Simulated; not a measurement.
## SrTiO3 (Tausonite): how robust is the cRPA U?

Wanted: the sensitivity and cost of U and J for SrTiO3 (Tausonite).

Program: an electronic-structure code. Level of theory: constrained RPA on LDA, plane waves, PAW. Results are calculated unless marked as measured.

## 1. Set-up

It takes space group Pm-3m (No. 221, cubic). The conventional cell has a = 3.905 Å, b = 3.905 Å, c = 3.905 Å, α = 90.00°, β = 90.00°, γ = 90.00°. Sr has 12 O at 2.76 Å nearest. Nearest to Ti lie 6 O at 1.95 Å. Nearest to O lie 2 Ti at 1.95 Å and 4 Sr at 2.76 Å. Farther neighbours and most contacts between anions are not listed.

The cell and positions come from the Crystallography Open Database and are kept as given unless a step says otherwise. The program's search for lower electronic states was switched off, so nothing shows that the state found is the lowest. The default PAW set here is soft_2. Its files were made with PBE.

## 2. Base: Ti t2g, bands c1 to c3, 6×6×6 mesh, medium accuracy

Constrained RPA screens the interaction with every transition except those inside the target bands, which a later many-body model would treat itself.

input.yaml

```yaml
crystal:
  lattice:
    - [-3.90528, 0.0, 0.0]
    - [0.0, 0.0, -3.90528]
    - [0.0, -3.90528, 0.0]
  atoms:
    - { symbol: Sr, position: [0.5, 0.5, 0.5] }
    - { symbol: Ti, position: [0.0, 0.0, 0.0] }
    - { symbol: O, position: [0.5, 0.0, 0.0] }
    - { symbol: O, position: [0.0, 0.5, 0.0] }
    - { symbol: O, position: [0.0, 0.0, 0.5] }
kpoints:
  mp_grid: { grid: [6, 6, 6] }
hamiltonian:
  xc: lda
scf:
  occupations: { method: gaussian, width: 0.08 }
  n_extra_bands: 19
  max_iter: 150
  lower_state_search: "off"
output:
  crpa:
    kmesh: [6, 6, 6]
    target_bands: [c1, c3]
    projections: [{ species: Ti, l: d, shell: 3, orbitals: [dxz, dyz, dxy] }]
  local_orbitals:
    kmesh: [6, 6, 6]
    orbitals: [{ species: Ti, l: d, shell: 3, orbitals: [dxz, dyz, dxy] }]
    window: { bands: [c1, c3] }
    seedname: lo
```

Run with:

```
$ dft run input.yaml --threads 4 --pin off --max-ram 14745MiB --backend cpu --events-out ev --progress --plain --runs-dir out
```

Numbers of over 12 decimals in the logs are rounded to 6 here.

The program printed:

```text
scf.n_extra_bands = 19 over 20 filled bands (N_el = 40.0): the run solves 39 bands
Engine: dft, aarch64-unknown-linux-gnu
Pseudopotentials: kind: paw
Pseudopotential: Sr, paw, valence charge 10, recommended cutoff 420 eV (normal), Sr.paw
Pseudopotential: Ti, paw, valence charge 12, recommended cutoff 420 eV (normal), Ti.paw
Pseudopotential: O, paw, valence charge 6, recommended cutoff 420 eV (normal), O.paw
Functional definition: SPW92
  exchange = slater_x
  correlation = pw_c
Crystal: 5 atoms, lattice volume = 59.560 Å³
Basis set: ecut = 420 eV, 1189 PW (Γ)
Bands: 39, of which v1, the nominal top of the filled ones, is band 20 counted from 1 (19 counted from 0)
Symmetry: 48 space group operations
Space group: Pm-3m (ITA 221), of the structure as read, at distance tolerance 3.9e-5 Å
k-points: 20 of 216
Non-local potential: Sr, projectors of the file, l = 0: 3, l = 1: 2, l = 2: 2
Non-local potential: Ti, projectors of the file, l = 0: 3, l = 1: 2, l = 2: 3, l = 3: 1
Non-local potential: O, projectors of the file, l = 0: 2, l = 1: 2, l = 2: 1
PAW form: soft (Blöchl's): semilocal exchange-correlation on the pseudo side does not see the compensation charge
PAW frozen core: Sr, regenerated for the run's functional, and the local potential with it (the file was generated under x = pbe(κ = 0.804, μ = 0.219515), c = pbe(β = 0.066725))
PAW frozen core: Ti, regenerated for the run's functional, and the local potential with it (the file was generated under x = pbe(κ = 0.804, μ = 0.219515), c = pbe(β = 0.066725))
PAW frozen core: O, regenerated for the run's functional, and the local potential with it (the file was generated under x = pbe(κ = 0.804, μ = 0.219515), c = pbe(β = 0.066725))
PAW one-centre angular grid: Sr, 110 points (default); XC on 64 Gauss nodes
PAW one-centre angular grid: Ti, 590 points (default); XC on 64 Gauss nodes
PAW one-centre angular grid: O, 110 points (default); XC on 64 Gauss nodes
Initial density: superposition of atomic densities (neutral atoms: chi_scale 0, normalization atom), corrected by the library's trained network
Initial wavefunctions: pseudopotential atomic-orbital guess
Functional: x = slater, c = lda
SCF iter   1: F=—  HF=-7569.413779 eV  |F-HF|=—  |Δ(HF+E_count)|=         —  Δρ=1.88e-2  dr2=1.98e-1  ethr=1.77e-3  ⟨swp⟩=7.7  Hψ=4094  notcnv=0  defer=115
preconditioner: auto → Resta (q_TF=auto, 2.553 Å⁻¹)  ε∞=3.1  [insulator: Δε(μ)=1.521 eV  Ē_g=18.338 eV  σ=0.080 eV  W_gap=1.00  n_scr=18 (ndim 8)  ℏωp=26.4 eV  f_vac=0.000  D(μ)=0.00/eV (n_scr^D=0)  ε∞_Penn≈3.1]
SCF iter   2: F=—  HF=-7569.380814 eV  |F-HF|=—  |Δ(HF+E_count)|=   3.30e-2  Δρ=9.02e-3  dr2=5.21e-2  ethr=4.94e-4  ⟨swp⟩=2.0  Hψ=1032  notcnv=0  defer=195
[...]
SCF 1 converged in 6 iterations: F = -7569.370020 eV  dr2 = 1.06e-8
[...]
NSCF: frozen V_eff on 23 k-points
NSCF: frozen V_eff on 20 k-points
[...]
cRPA screening: q 1/216
cRPA screening: q 2/216
cRPA screening: q 8/216 (q-point 3)
cRPA screening: q 14/216 (q-point 4)
cRPA screening: q 17/216 (q-point 8)
cRPA screening: q 29/216 (q-point 9)
cRPA screening: q 53/216 (q-point 10)
cRPA screening: q 65/216 (q-point 15)
cRPA screening: q 77/216 (q-point 16)
cRPA screening: q 89/216 (q-point 22)
[...]
cRPA screening: q 190/216 (q-point 87)
cRPA screening: q 198/216 (q-point 88)
cRPA screening: q 210/216 (q-point 94)
cRPA screening: q 216/216 (q-point 130)
SCF converged after 6 iterations
Free energy (F): -7569.370020 eV
Harris-Foulkes:  -7569.370020 eV  (|F-HF|=3.25e-9)
Internal energy: -7569.370020 eV  (E = F + TS)
E sigma→0 (E₀):  -7569.370020 eV
Fermi energy:    10.495919 eV
--- Per-component energies (eV) ---
  E_band       = -214.737124
  E_kinetic    = 1042.835652
  E_local      = -2389.120766  (includes V_loc(G=0)·N_el)
  E_nonlocal   = 361.471194
  E_hartree    = 829.265444
  E_xc         = -489.209303
  E_vxc        = -567.690044  (∫ρ·V_xc dr)
  E_paw        = -4034.435838  (= ΣΔE_a)
  E_vpaw       = -320.775269  (= ΣTr[D̂ρ^β])
  E_aug_tail   = 0.007687  (compensation charges beyond the density's cutoff)
  E_ewald      = -2891.094941
  E_core_change = 0.910850  (= ΣΔE_core)
  E_smearing   = -0.000000  (= −TS)
  E_closure    = 0.000000  (closes the sum)
  Σ components = -7569.370020   (vs F -7569.370020, Δ=0.00e0)
--- Band table (eV; the first three rows and the last of 20) ---
  k-point 0: bands = [... 16 lower, 8.4147, 9.2557, 9.2557, 9.2557, 11.3867, 11.3867, 11.3867, 13.9760, ... 15 higher]
  k-point 1: bands = [... 16 lower, 8.1763, 8.4904, 9.1028, 9.1028, 11.4283, 11.9800, 11.9800, 13.9847, ... 15 higher]
  k-point 2: bands = [... 16 lower, 7.4815, 7.7605, 8.9360, 8.9360, 11.5147, 12.9351, 12.9351, 13.9933, ... 15 higher]
  k-point 19: bands = [... 16 lower, 5.8360, 9.6051, 9.6051, 9.6051, 14.0572, 14.0572, 14.0572, 16.4920, ... 15 higher]
--- cRPA (band scheme, projected local orbitals): target bands 21..23 (1-based), 3 Wannier function(s), 6×6×6 mesh, 46 bands' worth read of 51 solved, ecut_chi 136.0 eV, v(q+G=0) probe_charge, pair densities all_electron ---
  bands read: the sum over 46 bands ends inside a degenerate multiplet in 18 slots, whose members it reads at an even weight; the widest, k=0: bands 45 to 47 (counted from 1) at 2/3 each
  χ-basis size per q: N_G = 203..228
  window electrons = 0.0000, filled by tetrahedron_uncorrected; constrained ε̄⁻¹(q = 0, 0) head = 0.159958; min gauge Gram eig = 0.7006
  Kanamori averages over each shell's own Wannier functions (sites counted from 0, functions from 1):
    Site 1, 3D, 3 of 5 d orbitals (Wannier functions 1, 2, 3; wannier90's mr 2, 3, 5):
      screened: U = 3.2617 eV, U' = 2.4439 eV, J = 0.3980 eV
      screened, to within: U = 4.1e-3 eV, U' = 4.1e-3 eV, J = 5.6e-4 eV
      bare: V = 15.3235 eV, V' = 14.2008 eV, J = 0.5339 eV
  Hermiticity witness max|P − P†| over intra, direct and exchange elements: 5.33e-15 eV (screened), 1.21e-23 eV (bare)
  Reality witness max|Im| over intra, direct and exchange elements: 1.73e-19 eV (screened), 1.07e-18 eV (bare)
```

Wall time 1.9 min (4 threads of Arm Neoverse V1, shared host); peak memory 0.73 GiB.

Numbers from this step:

- U: 3.262 eV
- U prime (inter-orbital): 2.444 eV
- J: 0.3980 eV
- bare V: 15.32 eV
- bare J: 0.5339 eV
- stated bound on U: 0.004051 eV
- U over bare V: 0.2129
- electrons in the window: 0
- head of the constrained inverse dielectric matrix: 0.1600
- least eigenvalue of the projection's overlap: 0.7006
- target functions: 3
- bands in the sums: 46
- r.m.s. miss of the model bands: 0.001673 eV
- width of the target bands: 2.670 eV
- weight of the projected orbitals in the window: 0.7894

On the Ti t2g shell, screening brings the on-site interaction from 15.3 eV down to U = 3.26 eV.

## 3. Changed: 4×4×4 mesh

input.yaml, the sections that differ from step 2:

```yaml
output:
  crpa:
    kmesh: [4, 4, 4]
    target_bands: [c1, c3]
    projections: [{ species: Ti, l: d, shell: 3, orbitals: [dxz, dyz, dxy] }]
# crystal, kpoints, hamiltonian, scf: as in step 2
```

The program printed:

```text
[...]
Crystal: 5 atoms, lattice volume = 59.560 Å³
Basis set: ecut = 420 eV, 1189 PW (Γ)
Bands: 39, of which v1, the nominal top of the filled ones, is band 20 counted from 1 (19 counted from 0)
Symmetry: 48 space group operations
[...]
k-points: 20 of 216
[...]
SCF iter   1: F=—  HF=-7569.413779 eV  |F-HF|=—  |Δ(HF+E_count)|=         —  Δρ=1.88e-2  dr2=1.98e-1  ethr=1.77e-3  ⟨swp⟩=7.7  Hψ=4094  notcnv=0  defer=115
[...]
SCF iter   6: F=-7569.370020 eV  HF=-7569.370020 eV  |F-HF|=3.25e-9  |Δ(HF+E_count)|=   6.30e-8  Δρ=4.60e-6  dr2=1.06e-8  ethr=2.50e-10  ⟨swp⟩=11.2  Hψ=4496  notcnv=0
SCF 1 converged in 6 iterations: F = -7569.370020 eV  dr2 = 1.06e-8
[...]
NSCF: frozen V_eff on 10 k-points
[...]
cRPA screening: q 1/64
cRPA screening: q 2/64
cRPA screening: q 8/64 (q-point 3)
cRPA screening: q 11/64 (q-point 6)
cRPA screening: q 23/64 (q-point 7)
cRPA screening: q 35/64 (q-point 11)
cRPA screening: q 38/64 (q-point 22)
cRPA screening: q 46/64 (q-point 23)
cRPA screening: q 58/64 (q-point 27)
cRPA screening: q 64/64 (q-point 43)
SCF converged after 6 iterations
Free energy (F): -7569.370020 eV
[...]
Internal energy: -7569.370020 eV  (E = F + TS)
E sigma→0 (E₀):  -7569.370020 eV
Fermi energy:    10.495919 eV
[...]
--- Band table (eV; the first three rows and the last of 20) ---
  k-point 0: bands = [... 16 lower, 8.4147, 9.2557, 9.2557, 9.2557, 11.3867, 11.3867, 11.3867, 13.9760, ... 15 higher]
  k-point 1: bands = [... 16 lower, 8.1763, 8.4904, 9.1028, 9.1028, 11.4283, 11.9800, 11.9800, 13.9847, ... 15 higher]
  k-point 2: bands = [... 16 lower, 7.4815, 7.7605, 8.9360, 8.9360, 11.5147, 12.9351, 12.9351, 13.9933, ... 15 higher]
  k-point 19: bands = [... 16 lower, 5.8360, 9.6051, 9.6051, 9.6051, 14.0572, 14.0572, 14.0572, 16.4920, ... 15 higher]
[...]
χ-basis size per q: N_G = 203..228
[...]
Site 1, 3D, 3 of 5 d orbitals (Wannier functions 1, 2, 3; wannier90's mr 2, 3, 5):
      screened: U = 3.2628 eV, U' = 2.4428 eV, J = 0.3990 eV
      screened, to within: U = 4.2e-3 eV, U' = 4.2e-3 eV, J = 5.6e-4 eV
      bare: V = 15.3687 eV, V' = 14.2439 eV, J = 0.5350 eV
[...]
```

Elapsed: 21 s, on 4 threads; peak memory 0.54 GiB.

This step gave:

```
U                                                 : 3.263 eV
U prime (inter-orbital)                           : 2.443 eV
J                                                 : 0.3990 eV
bare V                                            : 15.37 eV
bare J                                            : 0.5350 eV
stated bound on U                                 : 0.004126 eV
U over bare V                                     : 0.2123
electrons in the window                           : 0
head of the constrained inverse dielectric matrix : 0.1482
least eigenvalue of the projection's overlap      : 0.7006
target functions                                  : 3
bands in the sums                                 : 46
width of the target bands                         : 2.670 eV
weight of the projected orbitals in the window    : 0.7894
```

On the Ti t2g shell, screening brings the on-site interaction from 15.4 eV down to U = 3.26 eV.

## 4. Changed: 8×8×8 mesh

input.yaml, as its differences from that of step 3:

```diff
@@ -22,3 +22,3 @@
   crpa:
-    kmesh: [4, 4, 4]
+    kmesh: [8, 8, 8]
     target_bands: [c1, c3]
```

The program printed:

```text
[...]
Crystal: 5 atoms, lattice volume = 59.560 Å³
Basis set: ecut = 420 eV, 1189 PW (Γ)
Bands: 39, of which v1, the nominal top of the filled ones, is band 20 counted from 1 (19 counted from 0)
Symmetry: 48 space group operations
[...]
k-points: 20 of 216
[...]
k-point 19: bands = [... 16 lower, 5.8360, 9.6051, 9.6051, 9.6051, 14.0572, 14.0572, 14.0572, 16.4920, ... 15 higher]
[...]
χ-basis size per q: N_G = 203..228
[...]
Site 1, 3D, 3 of 5 d orbitals (Wannier functions 1, 2, 3; wannier90's mr 2, 3, 5):
      screened: U = 3.2603 eV, U' = 2.4426 eV, J = 0.3980 eV
      screened, to within: U = 4.1e-3 eV, U' = 4.1e-3 eV, J = 5.6e-4 eV
      bare: V = 15.3166 eV, V' = 14.1941 eV, J = 0.5339 eV
[...]
[key lines of the parts left out:]
SCF converged after 6 iterations
Free energy (F): -7569.370020 eV
Fermi energy:    10.495919 eV
```

It took 8.2 min on 4 threads; peak memory 1.1 GiB.

Numbers from this step:

```yaml
u: 3.260 eV
u_prime_inter_orbital: 2.443 eV
j: 0.3980 eV
bare_v: 15.32 eV
bare_j: 0.5339 eV
stated_bound_on_u: 0.004057 eV
u_over_bare_v: 0.2129
electrons_in_the_window: 0
head_of_the_constrained_inverse_dielectric_matrix: 0.1615
least_eigenvalue_of_the_projection_s_overlap: 0.7006
target_functions: 3
bands_in_the_sums: 46
width_of_the_target_bands: 2.670 eV
weight_of_the_projected_orbitals_in_the_window: 0.7894
```

On the Ti t2g shell, screening brings the on-site interaction from 15.3 eV down to U = 3.26 eV.

## 5. Changed: 2×2×2 mesh

input.yaml, as its differences from that of step 4:

```diff
@@ -22,3 +22,3 @@
   crpa:
-    kmesh: [8, 8, 8]
+    kmesh: [2, 2, 2]
     target_bands: [c1, c3]
```

The program printed:

```text
[...]
Crystal: 5 atoms, lattice volume = 59.560 Å³
Basis set: ecut = 420 eV, 1189 PW (Γ)
Bands: 39, of which v1, the nominal top of the filled ones, is band 20 counted from 1 (19 counted from 0)
Symmetry: 48 space group operations
[...]
k-points: 20 of 216
[...]
k-point 19: bands = [... 16 lower, 5.8360, 9.6051, 9.6051, 9.6051, 14.0572, 14.0572, 14.0572, 16.4920, ... 15 higher]
[...]
χ-basis size per q: N_G = 203..228
[...]
Site 1, 3D, 3 of 5 d orbitals (Wannier functions 1, 2, 3; wannier90's mr 2, 3, 5):
      screened: U = 3.2894 eV, U' = 2.4223 eV, J = 0.4213 eV
      screened, to within: U = 3.9e-3 eV, U' = 3.9e-3 eV, J = 6.2e-4 eV
      bare: V = 16.0726 eV, V' = 14.8968 eV, J = 0.5601 eV
[...]
[key lines of the parts left out:]
SCF converged after 6 iterations
Free energy (F): -7569.370020 eV
Fermi energy:    10.495919 eV
```

Elapsed: 4.3 s, on 4 threads; peak memory 0.46 GiB.

This step gave:

```
U                                                 : 3.289 eV
U prime (inter-orbital)                           : 2.422 eV
J                                                 : 0.4213 eV
bare V                                            : 16.07 eV
bare J                                            : 0.5601 eV
stated bound on U                                 : 0.003873 eV
U over bare V                                     : 0.2047
electrons in the window                           : 0
head of the constrained inverse dielectric matrix : 0.08983
least eigenvalue of the projection's overlap      : 0.7006
target functions                                  : 3
bands in the sums                                 : 46
width of the target bands                         : 2.670 eV
weight of the projected orbitals in the window    : 0.7894
```

On the Ti t2g shell, screening brings the on-site interaction from 16.1 eV down to U = 3.29 eV.

## 6. Changed: accuracy high

input.yaml, as its differences from that of step 5:

```diff
@@ -22,4 +22,5 @@
   crpa:
-    kmesh: [2, 2, 2]
+    kmesh: [6, 6, 6]
     target_bands: [c1, c3]
     projections: [{ species: Ti, l: d, shell: 3, orbitals: [dxz, dyz, dxy] }]
+    accuracy: high
```

The program printed:

```text
[...]
Crystal: 5 atoms, lattice volume = 59.560 Å³
Basis set: ecut = 420 eV, 1189 PW (Γ)
Bands: 39, of which v1, the nominal top of the filled ones, is band 20 counted from 1 (19 counted from 0)
Symmetry: 48 space group operations
[...]
k-points: 20 of 216
[...]
k-point 19: bands = [... 16 lower, 5.8360, 9.6051, 9.6051, 9.6051, 14.0572, 14.0572, 14.0572, 16.4920, ... 15 higher]
[...]
χ-basis size per q: N_G = 203..228
[...]
Site 1, 3D, 3 of 5 d orbitals (Wannier functions 1, 2, 3; wannier90's mr 2, 3, 5):
      screened: U = 3.2626 eV, U' = 2.4445 eV, J = 0.3981 eV
      screened, to within: U = 2.8e-4 eV, U' = 2.8e-4 eV, J = 5.0e-5 eV
      bare: V = 15.3235 eV, V' = 14.2008 eV, J = 0.5339 eV
[...]
[key lines of the parts left out:]
SCF converged after 6 iterations
Free energy (F): -7569.370020 eV
Fermi energy:    10.495919 eV
```

It took 3.3 min on 4 threads; peak memory 0.81 GiB; 13 min of CPU time.

This step gave:

| Property | Result |
| --- | --- |
| U | 3.263 eV |
| U prime (inter-orbital) | 2.445 eV |
| J | 0.3981 eV |
| bare V | 15.32 eV |
| bare J | 0.5339 eV |
| stated bound on U | 2.77e-4 eV |
| U over bare V | 0.2129 |
| electrons in the window | 0 |
| head of the constrained inverse dielectric matrix | 0.1600 |
| least eigenvalue of the projection's overlap | 0.7006 |
| target functions | 3 |
| bands in the sums | 46 |
| width of the target bands | 2.670 eV |
| weight of the projected orbitals in the window | 0.7894 |

On the Ti t2g shell, screening brings the on-site interaction from 15.3 eV down to U = 3.26 eV.

## 7. Changed: accuracy low

input.yaml, as its differences from that of step 6:

```diff
@@ -25,2 +25,2 @@
     projections: [{ species: Ti, l: d, shell: 3, orbitals: [dxz, dyz, dxy] }]
-    accuracy: high
+    accuracy: low
```

The program printed:

```text
[...]
Crystal: 5 atoms, lattice volume = 59.560 Å³
Basis set: ecut = 420 eV, 1189 PW (Γ)
Bands: 39, of which v1, the nominal top of the filled ones, is band 20 counted from 1 (19 counted from 0)
Symmetry: 48 space group operations
[...]
k-points: 20 of 216
[...]
k-point 19: bands = [... 16 lower, 5.8360, 9.6051, 9.6051, 9.6051, 14.0572, 14.0572, 14.0572, 16.4920, ... 15 higher]
[...]
χ-basis size per q: N_G = 203..228
[...]
Site 1, 3D, 3 of 5 d orbitals (Wannier functions 1, 2, 3; wannier90's mr 2, 3, 5):
      screened: U = 3.2462 eV, U' = 2.4308 eV, J = 0.3966 eV
      screened, to within: U = 5.9e-2 eV, U' = 5.9e-2 eV, J = 7.0e-3 eV
      bare: V = 15.3235 eV, V' = 14.2008 eV, J = 0.5339 eV
[...]
[key lines of the parts left out:]
SCF converged after 6 iterations
Free energy (F): -7569.370020 eV
Fermi energy:    10.495919 eV
```

It took 55 s on 4 threads; peak memory 0.69 GiB; 3.5 min of CPU time.

Numbers from this step:

```
U                                                 : 3.246 eV
U prime (inter-orbital)                           : 2.431 eV
J                                                 : 0.3966 eV
bare V                                            : 15.32 eV
bare J                                            : 0.5339 eV
stated bound on U                                 : 0.05835 eV
U over bare V                                     : 0.2118
electrons in the window                           : 0
head of the constrained inverse dielectric matrix : 0.1599
least eigenvalue of the projection's overlap      : 0.7006
target functions                                  : 3
bands in the sums                                 : 46
width of the target bands                         : 2.670 eV
weight of the projected orbitals in the window    : 0.7894
```

On the Ti t2g shell, screening brings the on-site interaction from 15.3 eV down to U = 3.25 eV.

## 8. Changed: more bands than orbitals

input.yaml, as its differences from that of step 7:

```diff
@@ -23,4 +23,3 @@
     kmesh: [6, 6, 6]
-    target_bands: [c1, c3]
+    target_bands: [c1, c4]
     projections: [{ species: Ti, l: d, shell: 3, orbitals: [dxz, dyz, dxy] }]
-    accuracy: low
```

The program printed:

```text
Error: invalid value for `output.crpa.projections`: 3 orbital(s) selected but the target window spans 4 band(s); name one orbital per band of it
```

Elapsed: 0.1 s, on 4 threads; peak memory 0.09 GiB.

The program refused the input before any cycle.

The program's message: “Error: invalid value for `output.crpa.projections`: 3 orbital(s) selected but the target window spans 4 band(s); name one orbital per band of it”

The fault put into this input: more bands than orbitals.

[end of part 1 of 2]

[Paths, hosts, dates, memory and timing lines, banners, echoed tables and standing remarks are left out of the program output.]

[Logs are printed without paths, hosts, clocks, repeated set-up lines and the standing remarks that a program may print on its own settings, such as how far it seeks lower states.]

[Runs of the session that timed out or met a known fault of the program may be left out.]

[Hosts, paths, dates, database ids (printed as entryN), source tags and the programs' standing remarks are cut or masked in the printed files.]
